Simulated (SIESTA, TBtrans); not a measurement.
# Transport through 5 atomic layers of ZnS(001), S-terminated, between Fe(100) leads (relaxed at zero bias, lead layers held)

Which level of theory is enough for the transmission of 5 atomic layers of ZnS(001), S-terminated, between Fe(100) leads (relaxed at zero bias, lead layers held)? The current runs along the third cell vector; the first and last atoms are layers of the leads.

Main program and level: SIESTA 5.4.2 and TBtrans 5.4.2; PBE, numerical atomic orbitals (DZP), PseudoDojo norm-conserving files converted to PSML; other levels are named step by step, in the first sound run; inputs show where later runs differ.

Report form: the programs' logs are mostly left out.

### Step 1. Starting point

The cell holds 39 atoms: 34 Fe, 3 S and 2 Zn. Cell: a = 4.002 Å, b = 4.002 Å, c = 30.728 Å, α = 90.0°, β = 90.0°, γ = 90.0°. Regions: left electrode layer, 12 atoms (12 Fe); scattering region, 15 atoms (10 Fe, 3 S and 2 Zn); right electrode layer, 12 atoms (12 Fe). The structure's axis is c.

### Step 2. Relaxing the channel

Contact distances set the coupling to the leads, so they are relaxed before any transport step; the lead layers are held so that they stay copies of the electrode cell.

Contents of RELAX.fdf:

```
SystemLabel RELAX
NumberOfAtoms 39
NumberOfSpecies 3
%block ChemicalSpeciesLabel
  1 26 Fe
  2 16 S
  3 30 Zn
%endblock ChemicalSpeciesLabel
LatticeConstant 1.0 Ang
%block LatticeVectors
  4.002224 0.000000 0.000000
  0.000000 4.002224 0.000000
  0.000000 0.000000 30.728048
%endblock LatticeVectors
AtomicCoordinatesFormat Ang
%block AtomicCoordinatesAndAtomicSpecies
  0.000000 0.000000 0.707500 1
  2.001112 2.001112 0.707500 1
  2.001112 0.000000 2.122500 1
  0.000000 2.001112 2.122500 1
  0.000000 0.000000 3.537500 1
  2.001112 2.001112 3.537500 1
  2.001112 0.000000 4.952500 1
  0.000000 2.001112 4.952500 1
  0.000000 0.000000 6.367500 1
  2.001112 2.001112 6.367500 1
  2.001112 0.000000 7.782500 1
  0.000000 2.001112 7.782500 1
  0.000000 0.000000 9.197500 1
  2.001112 2.001112 9.197500 1
  2.001112 0.000000 10.612500 1
  0.000000 2.001112 10.612500 1
  0.000000 0.000000 12.026024 2
  2.001112 0.000000 13.341274 3
  2.001112 2.001112 14.656524 2
  0.000000 2.001112 15.971774 3
  0.000000 0.000000 17.287024 2
  2.001112 0.000000 18.700548 1
  0.000000 2.001112 18.700548 1
  0.000000 0.000000 20.115548 1
  2.001112 2.001112 20.115548 1
  2.001112 0.000000 21.530548 1
  0.000000 2.001112 21.530548 1
  0.000000 0.000000 22.945548 1
  2.001112 2.001112 22.945548 1
  2.001112 0.000000 24.360548 1
  0.000000 2.001112 24.360548 1
  0.000000 0.000000 25.775548 1
  2.001112 2.001112 25.775548 1
  2.001112 0.000000 27.190548 1
  0.000000 2.001112 27.190548 1
  0.000000 0.000000 28.605548 1
  2.001112 2.001112 28.605548 1
  2.001112 0.000000 30.020548 1
  0.000000 2.001112 30.020548 1
%endblock AtomicCoordinatesAndAtomicSpecies
%block DM.InitSpin
  1 2.50
  2 2.50
  3 2.50
  4 2.50
  5 2.50
  6 2.50
  7 2.50
  8 2.50
  9 2.50
  10 2.50
  11 2.50
  12 2.50
  13 2.50
  14 2.50
  15 2.50
  16 2.50
  22 2.50
  23 2.50
  24 2.50
  25 2.50
  26 2.50
  27 2.50
  28 2.50
  29 2.50
  30 2.50
  31 2.50
  32 2.50
  33 2.50
  34 2.50
  35 2.50
  36 2.50
  37 2.50
  38 2.50
  39 2.50
%endblock DM.InitSpin
XC.Functional GGA
XC.Authors PBE
PAO.BasisSize DZP
PAO.EnergyShift 0.01 Ry
PAO.SplitNorm 0.15
Mesh.Cutoff 200 Ry
ElectronicTemperature 1200 K
Spin polarized
MaxSCFIterations 100
SCF.MustConverge false
SCF.DM.Tolerance 0.001
SCF.H.Tolerance 0.01 eV
SCF.Mixer.Method Pulay
SCF.Mixer.Weight 0.1
SCF.Mixer.History 8
WriteMullikenPop 1
%block kgrid.MonkhorstPack
  3 0 0 0.0
  0 3 0 0.0
  0 0 1 0.0
%endblock kgrid.MonkhorstPack
MD.TypeOfRun Broyden
MD.Steps 14
MD.MaxForceTol 0.1 eV/Ang
MD.MaxDispl 0.15 Ang
Geometry.Must.Converge false
WriteForces true
WriteMDXmol true
%block Geometry.Constraints
  atom [1 -- 12]
  atom [28 -- 39]
%endblock Geometry.Constraints
```

Launch:

```sh
$ OMP_NUM_THREADS=1 mpirun -n 4 siesta RELAX.fdf > relax.out
```

Run time: 21 min. Hardware: 4 MPI ranks of Arm Neoverse V2, shared host; peak memory 1.1 GiB.

Step by step:

```csv
step,energy less that of the first step (eV)
1,0.0000
2,-0.0401
3,-0.1202
4,-0.1220
5,-0.1307
6,-0.1277
7,-0.1287
8,-0.1292
9,-0.1354
```

The atoms that moved most (Å):

```csv
atom,dx,dy,dz,length
S21,0.000,0.000,0.094,0.094
S17,0.000,0.000,-0.093,0.093
Fe22,0.000,0.000,-0.073,0.073
Fe16,0.000,0.000,0.059,0.059
Zn20,0.000,0.000,-0.045,0.045
Zn18,0.000,0.000,0.036,0.036
Fe14,0.000,0.000,-0.011,0.011
Fe25,0.000,0.000,0.011,0.011
```

The relaxed structure:

```xyz
39
Lattice="4.0022 0.0000 0.0000 0.0000 4.0022 0.0000 0.0000 0.0000 30.7280" Properties=species:S:1:pos:R:3 pbc="T T T"
Fe    0.0000    0.0000    0.7075
Fe    2.0011    2.0011    0.7075
Fe    2.0011    0.0000    2.1225
Fe    0.0000    2.0011    2.1225
Fe    0.0000    0.0000    3.5375
Fe    2.0011    2.0011    3.5375
Fe    2.0011    0.0000    4.9525
Fe    0.0000    2.0011    4.9525
Fe    0.0000    0.0000    6.3675
Fe    2.0011    2.0011    6.3675
Fe    2.0011    0.0000    7.7825
Fe    0.0000    2.0011    7.7825
Fe    0.0000    0.0000    9.1872
Fe    2.0011    2.0011    9.1862
Fe    2.0011    0.0000   10.6093
Fe    0.0000    2.0011   10.6716
S     0.0000    0.0000   11.9328
Zn    2.0011    0.0000   13.3777
S     2.0011    2.0011   14.6559
Zn    0.0000    2.0011   15.9267
S     0.0000    0.0000   17.3806
Fe    2.0011    0.0000   18.6278
Fe    0.0000    2.0011   18.7105
Fe    0.0000    0.0000   20.1263
Fe    2.0011    2.0011   20.1267
Fe    2.0011    0.0000   21.5362
Fe    0.0000    2.0011   21.5407
Fe    0.0000    0.0000   22.9455
Fe    2.0011    2.0011   22.9455
Fe    2.0011    0.0000   24.3605
Fe    0.0000    2.0011   24.3605
Fe    0.0000    0.0000   25.7755
Fe    2.0011    2.0011   25.7755
Fe    2.0011    0.0000   27.1905
Fe    0.0000    2.0011   27.1905
Fe    0.0000    0.0000   28.6055
Fe    2.0011    2.0011   28.6055
Fe    2.0011    0.0000   30.0205
Fe    0.0000    2.0011   30.0205
```

Numbers from this step:

```yaml
free_energy: -128202.3704 eV
fermi_energy: -3.962 eV
orbitals: 723
largest_force_component_on_a_free_atom: 0.08855 eV/Å
geometry_steps: 10
```

Mulliken moment by element, in μB:

```csv
element,atoms,mean,spread (r.m.s.),least,largest
Fe,34,2.29,0.12,2.21,2.63
S,3,0.03,0.02,0.00,0.05
Zn,2,-0.01,0.00,-0.01,-0.01
```

The atoms farthest from the mean of their element:

```csv
atom,"x, y, z (Å)",Mulliken moment (μB)
Fe22,"2.00, 0.00, 18.63",2.63
Fe16,"0.00, 2.00, 10.67",2.62
Fe15,"2.00, 0.00, 10.61",2.46
Fe23,"0.00, 2.00, 18.71",2.46
Fe25,"2.00, 2.00, 20.13",2.45
Fe14,"2.00, 2.00, 9.19",2.44
Fe24,"0.00, 0.00, 20.13",2.38
Fe13,"0.00, 0.00, 9.19",2.37
```

The path lists 9 of the run's 10 geometries; the energy of the last one is missing from the table. From the first geometry to the last the energy changes by -0.144 eV.

### Step 3. Bulk run of the lead

This step: PBE, numerical atomic orbitals (DZP), PseudoDojo norm-conserving files converted to PSML; periodic bulk run (SIESTA 5.4.2).

System of this step: principal layer of the lead. The cell holds 12 atoms: 12 Fe. Its edges and angles: a = 4.002 Å, b = 4.002 Å, c = 8.490 Å, α = 90.0°, β = 90.0°, γ = 90.0°. The structure's axis is c.

First the electrode alone: a periodic run of one principal layer, saved for the self-energies. Its Fermi level is the reference for all that follows.

Contents of ELEC.fdf:

```
SystemLabel ELEC
NumberOfAtoms 12
NumberOfSpecies 3
%block ChemicalSpeciesLabel
  1 26 Fe
  2 16 S
  3 30 Zn
%endblock ChemicalSpeciesLabel
LatticeConstant 1.0 Ang
%block LatticeVectors
  4.002224 0.000000 0.000000
  0.000000 4.002224 0.000000
  0.000000 0.000000 8.490000
%endblock LatticeVectors
AtomicCoordinatesFormat Ang
%block AtomicCoordinatesAndAtomicSpecies
  0.000000 0.000000 0.707500 1
  2.001112 2.001112 0.707500 1
  2.001112 0.000000 2.122500 1
  0.000000 2.001112 2.122500 1
  0.000000 0.000000 3.537500 1
  2.001112 2.001112 3.537500 1
  2.001112 0.000000 4.952500 1
  0.000000 2.001112 4.952500 1
  0.000000 0.000000 6.367500 1
  2.001112 2.001112 6.367500 1
  2.001112 0.000000 7.782500 1
  0.000000 2.001112 7.782500 1
%endblock AtomicCoordinatesAndAtomicSpecies
%block DM.InitSpin
  1 2.50
  2 2.50
  3 2.50
  4 2.50
  5 2.50
  6 2.50
  7 2.50
  8 2.50
  9 2.50
  10 2.50
  11 2.50
  12 2.50
%endblock DM.InitSpin
XC.Functional GGA
XC.Authors PBE
PAO.BasisSize DZP
PAO.EnergyShift 0.01 Ry
PAO.SplitNorm 0.15
Mesh.Cutoff 300 Ry
ElectronicTemperature 300 K
Spin polarized
MaxSCFIterations 200
SCF.MustConverge true
SCF.DM.Tolerance 0.0001
SCF.H.Tolerance 0.001 eV
SCF.Mixer.Method Pulay
SCF.Mixer.Weight 0.05
SCF.Mixer.History 10
WriteMullikenPop 1
%block kgrid.MonkhorstPack
  6 0 0 0.0
  0 6 0 0.0
  0 0 12 0.0
%endblock kgrid.MonkhorstPack
Diag.ParallelOverK true
TS.HS.Save true
TS.DE.Save true
```

Launch:

```sh
$ OMP_NUM_THREADS=1 mpirun -n 4 siesta ELEC.fdf > periodic.lead.out
```

The job ended after 81 s (4 MPI ranks; peak memory 0.95 GiB).

Numbers from this step:

```
free energy                                    : -40915.9490 eV
Fermi energy                                   : -4.727 eV
orbitals                                       : 228
largest coupling past the next principal layer : 0 eV
```

Mulliken moment by atom:

```csv
atom,Mulliken moment (μB)
Fe1,2.22
Fe2,2.22
Fe3,2.22
Fe4,2.22
Fe5,2.22
Fe6,2.22
Fe7,2.22
Fe8,2.22
Fe9,2.22
Fe10,2.22
Fe11,2.22
Fe12,2.22
```

SIESTA lists orbital radii in bohr. The longest on the lead's atoms, 6.58 bohr, is 3.48 Å, so two such orbitals overlap up to 6.96 Å; the nearest atoms of layers two apart are 10.11 Å apart. The projectors of the pseudopotentials let the Hamiltonian reach a little farther than the overlap.

The open system couples each principal layer to its neighbours alone. The stored Hamiltonian has no element past the next layer.

### Step 4. The junction at zero bias, case PBE, DZP, periodic

This step: PBE, numerical atomic orbitals (DZP), PseudoDojo norm-conserving files converted to PSML; periodic run of the junction (SIESTA 5.4.2).

System of this step: 5 atomic layers of ZnS(001), S-terminated, between Fe(100) leads as built, then relaxed. The cell holds 39 atoms: 34 Fe, 3 S and 2 Zn. Its edges and angles: a = 4.002 Å, b = 4.002 Å, c = 30.728 Å, α = 90.0°, β = 90.0°, γ = 90.0°. Regions: left electrode layer, 12 atoms (12 Fe); scattering region, 15 atoms (10 Fe, 3 S and 2 Zn); right electrode layer, 12 atoms (12 Fe). The structure's axis is c.

The junction runs as a periodic cell, and its Hamiltonian is saved for the transmission.

Contents of DEV.fdf:

```
SystemLabel DEV
NumberOfAtoms 39
NumberOfSpecies 3
%block ChemicalSpeciesLabel
  1 26 Fe
  2 16 S
  3 30 Zn
%endblock ChemicalSpeciesLabel
LatticeConstant 1.0 Ang
%block LatticeVectors
  4.002224 0.000000 0.000000
  0.000000 4.002224 0.000000
  0.000000 0.000000 30.728048
%endblock LatticeVectors
AtomicCoordinatesFormat Ang
%block AtomicCoordinatesAndAtomicSpecies
  0.000000 0.000000 0.707500 1
  2.001112 2.001112 0.707500 1
  2.001112 0.000000 2.122500 1
  0.000000 2.001112 2.122500 1
  0.000000 0.000000 3.537500 1
  2.001112 2.001112 3.537500 1
  2.001112 0.000000 4.952500 1
  0.000000 2.001112 4.952500 1
  0.000000 0.000000 6.367500 1
  2.001112 2.001112 6.367500 1
  2.001112 0.000000 7.782500 1
  0.000000 2.001112 7.782500 1
  0.000000 0.000000 9.187232 1
  2.001112 2.001112 9.186240 1
  2.001112 -0.000000 10.609316 1
  -0.000000 2.001112 10.671646 1
  0.000000 0.000000 11.932849 2
  2.001112 -0.000001 13.377657 3
  2.001112 2.001112 14.655902 2
  -0.000000 2.001112 15.926730 3
  -0.000000 0.000000 17.380609 2
  2.001111 -0.000000 18.627759 1
  -0.000000 2.001112 18.710520 1
  0.000000 -0.000000 20.126253 1
  2.001112 2.001112 20.126655 1
  2.001112 -0.000000 21.536236 1
  0.000000 2.001112 21.540723 1
  0.000000 0.000000 22.945548 1
  2.001112 2.001112 22.945548 1
  2.001112 0.000000 24.360548 1
  0.000000 2.001112 24.360548 1
  0.000000 0.000000 25.775548 1
  2.001112 2.001112 25.775548 1
  2.001112 0.000000 27.190548 1
  0.000000 2.001112 27.190548 1
  0.000000 0.000000 28.605548 1
  2.001112 2.001112 28.605548 1
  2.001112 0.000000 30.020548 1
  0.000000 2.001112 30.020548 1
%endblock AtomicCoordinatesAndAtomicSpecies
%block DM.InitSpin
  1 2.50
  2 2.50
  3 2.50
  4 2.50
  5 2.50
  6 2.50
  7 2.50
  8 2.50
  9 2.50
  10 2.50
  11 2.50
  12 2.50
  13 2.50
  14 2.50
  15 2.50
  16 2.50
  22 2.50
  23 2.50
  24 2.50
  25 2.50
  26 2.50
  27 2.50
  28 2.50
  29 2.50
  30 2.50
  31 2.50
  32 2.50
  33 2.50
  34 2.50
  35 2.50
  36 2.50
  37 2.50
  38 2.50
  39 2.50
%endblock DM.InitSpin
XC.Functional GGA
XC.Authors PBE
PAO.BasisSize DZP
PAO.EnergyShift 0.01 Ry
PAO.SplitNorm 0.15
Mesh.Cutoff 300 Ry
ElectronicTemperature 300 K
Spin polarized
MaxSCFIterations 200
SCF.MustConverge true
SCF.DM.Tolerance 0.0001
SCF.H.Tolerance 0.001 eV
SCF.Mixer.Method Pulay
SCF.Mixer.Weight 0.05
SCF.Mixer.History 10
WriteMullikenPop 1
%block kgrid.MonkhorstPack
  6 0 0 0.0
  0 6 0 0.0
  0 0 2 0.0
%endblock kgrid.MonkhorstPack
%block TS.Elecs
  Left
  Right
%endblock TS.Elecs
%block TS.Elec.Left
  HS ELEC.TSHS
  DM-init bulk
  chemical-potential Left
  semi-inf-direction -A3
  electrode-position 1
  bulk true
  Eta 0.0001 eV
  Out-of-core true
  tbt.Out-of-core false
%endblock TS.Elec.Left
%block TS.Elec.Right
  HS ELEC.TSHS
  DM-init bulk
  chemical-potential Right
  semi-inf-direction +A3
  electrode-position end -1
  bulk true
  Eta 0.0001 eV
  Out-of-core true
  tbt.Out-of-core false
%endblock TS.Elec.Right
%block TS.ChemPots
  Left
  Right
%endblock TS.ChemPots
%block TS.ChemPot.Left
  mu V/2
  contour.eq
    begin
      C-Left
      T-Left
    end
%endblock TS.ChemPot.Left
%block TS.Contour.C-Left
  part circle
  from -150.0 eV + V/2 to -10 kT + V/2
  points 40
  method g-legendre
%endblock TS.Contour.C-Left
%block TS.Contour.T-Left
  part tail
  from prev to inf
  points 10
  method g-fermi
%endblock TS.Contour.T-Left
%block TS.ChemPot.Right
  mu -V/2
  contour.eq
    begin
      C-Right
      T-Right
    end
%endblock TS.ChemPot.Right
%block TS.Contour.C-Right
  part circle
  from -150.0 eV - V/2 to -10 kT - V/2
  points 40
  method g-legendre
%endblock TS.Contour.C-Right
%block TS.Contour.T-Right
  part tail
  from prev to inf
  points 10
  method g-fermi
%endblock TS.Contour.T-Right
TS.Elecs.Neglect.Principal true
TS.Contours.Eq.Pole 2.5 eV
%block TS.Contours.nEq
  neq
%endblock TS.Contours.nEq
%block TS.Contour.nEq.neq
  part line
  from -|V|/2 - 5 kT to |V|/2 + 5 kT
  delta 0.02 eV
  method mid-rule
%endblock TS.Contour.nEq.neq
Diag.ParallelOverK true
SaveElectrostaticPotential true
DM.UseSaveDM true
SolutionMethod diagon
TS.HS.Save true
```

Launch:

```sh
$ OMP_NUM_THREADS=1 mpirun -n 4 siesta DEV.fdf > periodic.scf0.out
```

It took 27 min on 4 MPI ranks; peak memory 1.6 GiB.

Numbers from this step:

| Quantity | Value |
| --- | --- |
| free energy | -128201.2865 eV |
| Fermi energy | -3.987 eV |
| orbitals | 723 |

Mulliken moment by element, in μB:

```csv
element,atoms,mean,spread (r.m.s.),least,largest
Fe,34,2.29,0.13,2.19,2.71
S,3,0.04,0.02,0.01,0.05
Zn,2,0.00,0.00,0.00,0.00
```

The atoms farthest from the mean of their element:

```csv
atom,"x, y, z (Å)",Mulliken moment (μB)
Fe22,"2.00, 0.00, 18.63",2.71
Fe16,"0.00, 2.00, 10.67",2.70
Fe25,"2.00, 2.00, 20.13",2.47
Fe14,"2.00, 2.00, 9.19",2.46
Fe15,"2.00, 0.00, 10.61",2.43
Fe23,"0.00, 2.00, 18.71",2.43
Fe24,"0.00, 0.00, 20.13",2.42
Fe13,"0.00, 0.00, 9.19",2.41
```

This run is periodic; the leads' self-energies come in only at the next step. The largest force on an atom between the electrode layers is 0.30 eV/Å.

(Part 1 of 2 ends here.)

[Logs are printed without paths, hosts, clocks, repeated set-up lines and the standing remarks that a program may print on its own settings, such as how far it seeks lower states.]

[Hosts, paths, dates, database ids (printed as entryN), source tags and the programs' standing remarks are cut or masked in the printed files.]
